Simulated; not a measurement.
# V2NO2 MXene monolayer in a perpendicular field, part 3 of 3

Aim: how the V2NO2 MXene monolayer screens a field along its normal, and what the field does to its bands. A positive field points along +c.

Plane-wave DFT, PBE-D3(BJ), built-in PAW (set soft_1); PAW set soft_1.

So far. Step 3 (Single point, field 0): The work function of the upper face is 6.30 eV. Step 4 (Single point, field 0.1 V/Å): The dipole is 0.0215 e·Å.

## 5. Single point, field -0.1 V/Å

input.yaml

```yaml
crystal:
  lattice:
    - [2.8849505996, 0.0, 0.0]
    - [-1.4424752998, 2.4984405079, 0.0]
    - [0.0, 0.0, 22.3202000204]
  atoms:
    - { symbol: O, position: [0.3333333333, 0.6666666667, 0.403222193] }
    - { symbol: V, position: [0.6666666667, 0.3333333333, 0.448011783], spin: 0.12 }
    - { symbol: "N", position: [0.0, 0.0, 0.5] }
    - { symbol: V, position: [0.3333333333, 0.6666666667, 0.551988217], spin: 0.12 }
    - { symbol: O, position: [0.6666666667, 0.3333333333, 0.596777807] }
magnetization:
  spin_polarized: true
kpoints:
  mp_grid: { grid: [18, 18, 1] }
  band_path:
    path: [[0, 0, 0], [0.5, 0, 0], [0.33333333, 0.33333333, 0], [0, 0, 0]]
    npoints: 16
hamiltonian:
  xc: pbe
  dispersion: d3bj
  pseudopotentials: { kind: paw, paw: { folder: soft_1 } }
scf:
  occupations: { method: fermi_dirac, width: 0.02585 }
  convergence: { dr2_threshold: 1.0e-10 }
efield:
  axis: 3
  dipole_correction: true
  ramp_position: 0.9265
  ramp_width: 0.147
  amplitude: -0.1
output:
  write_potential: true
  write_density: true
  volumetric_format: npy
```

Started as:

```bash
> dft run input.yaml --threads 2 --pin off --max-ram 3072MiB --backend cpu --events-out ev --progress --plain --runs-dir out
```

Numbers of over 12 decimals in the logs are rounded to 6 here.

The program printed:

```text
[...]
Crystal: 5 atoms, lattice volume = 160.881 Å³
Basis set: ecut = 420 eV, 3111 PW (Γ)
Bands: 27, of which v1, the nominal top of the filled ones, is band 22 counted from 1 (21 counted from 0)
Symmetry: 6 space group operations
k-points: 37 of 324 (time reversal used)
[...]
Starting moments: Σ|m| = 0.24 μB on 2 of 5 sites
[...]
k-point 1 ↑: bands = [... 18 lower, -3.0760, -3.0231, -1.4468, -1.3869, -0.5287, -0.1238, -0.0561, 1.0647, ... 1 higher]
  k-point 2 ↑: bands = [... 18 lower, -3.3858, -2.9167, -1.3682, -1.0700, -0.4634, -0.0335, 0.0920, 1.0324, ... 1 higher]
  k-point 36 ↓: bands = [... 18 lower, -4.4507, -4.3854, -0.6735, -0.5885, -0.0414, 0.4468, 0.9064, 1.0484, ... 1 higher]
[key lines of the parts left out:]
SCF converged after 33 iterations
Magnetization: 0.0070 μB (21.5035 up, 21.4965 down)
Free energy (F): -7348.492312 eV
Fermi energy:    -0.427262 eV
Dipole field:    D = -0.024226 V/Å  (p = -0.021539 e·Å, saw-weighted, corrected)
```

It took 82 s on 2 threads of Arm Neoverse V1, shared host; peak memory 0.61 GiB.

The dipole is -0.0215 e·Å.

## 6. Response, atoms held

This step: plane-wave DFT, PBE-D3(BJ), built-in PAW (set soft_1); response to a field along the normal, atoms held; PAW set soft_1.

The dipoles give the slope, and the difference of two potentials shows where the field is screened.

This step gave:

```
equivalent conductor thickness p/(ε₀AE) : 5.407 Å
distance between the outer atoms        : 4.320 Å
```

The dipole of the cell by applied field:

```
applied field (V/Å)  dipole of the cell (e·Å)
            -0.1000                   -0.0215
             0.0000                   -5.0e-7
             0.1000                    0.0215
```

The total moment by applied field:

```
applied field (V/Å)  total moment (μB)
            -0.1000            0.00700
             0.0000            -1.2e-7
             0.1000            0.00700
```

Local field over the applied field, running mean. From the potentials at -0.1 and 0.1 V/Å; running mean over 2.5 Å. Table of local field over applied field by z:

```
z (Å)  local field over applied field
  4.5                           1.000
  5.0                           1.000
  5.5                           0.998
  6.0                           0.993
  6.5                           0.977
  7.0                           0.929
  7.5                           0.818
  8.0                           0.661
  8.5                           0.480
  9.0                           0.303
  9.5                           0.155
 10.0                          0.0651
 10.5                          0.0243
 11.0                          0.0141
 11.5                          0.0158
 12.0                          0.0349
 12.5                          0.0897
 13.0                           0.203
 13.5                           0.365
 14.0                           0.546
 14.5                           0.720
 15.0                           0.865
 15.5                           0.952
 16.0                           0.985
 16.5                           0.996
 17.0                           0.999
 17.5                           1.000
 18.0                           1.000
```

Electrons, planar mean, per unit field. The induced electron density by z:

```
z (Å)  induced electron density (e/Å³ per V/Å)
  4.5                                   3.9e-7
  5.0                                   1.5e-6
  5.5                                   5.9e-6
  6.0                                   2.3e-5
  6.5                                   8.6e-5
  7.0                                   3.1e-4
  7.5                                  0.00101
  8.0                                  0.00273
  8.5                                  0.00389
  9.0                                  0.00161
  9.5                                   8.1e-4
 10.0                                   4.2e-4
 10.5                                   2.2e-4
 11.0                                   3.3e-5
 11.5                                  -2.2e-4
 12.0                                  -2.8e-5
 12.5                                  -1.5e-4
 13.0                                 -0.00173
 13.5                                 -0.00207
 14.0                                 -0.00394
 14.5                                 -0.00198
 15.0                                  -6.6e-4
 15.5                                  -2.0e-4
 16.0                                  -5.4e-5
 16.5                                  -1.4e-5
 17.0                                  -3.6e-6
 17.5                                  -9.3e-7
 18.0                                  -2.7e-7
```

By hand: between -0.1 and 0.1 V/Å the dipole changes by 0.04307 e·Å, a slope of 0.2154 e·Å²/V. A perfect conductor of thickness t has p = ε₀AEt, so t = 180.95 × 0.2154 / 7.208 = 5.41 Å (e/ε₀ = 180.95 V·Å, A in Å²).

The induced dipole is that of a conductor 5.41 Å thick.

## 7. What came out

- gap without field: none
- work function, upper face: 6.30 eV
- equivalent conductor thickness, atoms held: 5.41 Å

What this shows: The induced dipole equals that of a perfect conductor 5.41 Å thick, while the outer atoms lie 4.32 Å apart. There is no gap over 0.03 eV, with or without the field. The magnetic order is the one reached from the typed start; other orders were not compared. The MXene's terminations sit over the metal atoms of its far layer; the site over carbon or nitrogen, which some compounds prefer, was not run.

[Logs are printed without paths, hosts, clocks, repeated set-up lines and the standing remarks that a program may print on its own settings, such as how far it seeks lower states.]

[Hosts, paths, dates, database ids (printed as entryN), source tags and the programs' standing remarks are cut or masked in the printed files.]

[Maps of the electrostatic potential energy from the program leave out the sawtooth potential of an applied field or a dipole correction, so their vacuum need not be flat; planar profiles and work functions include it.]
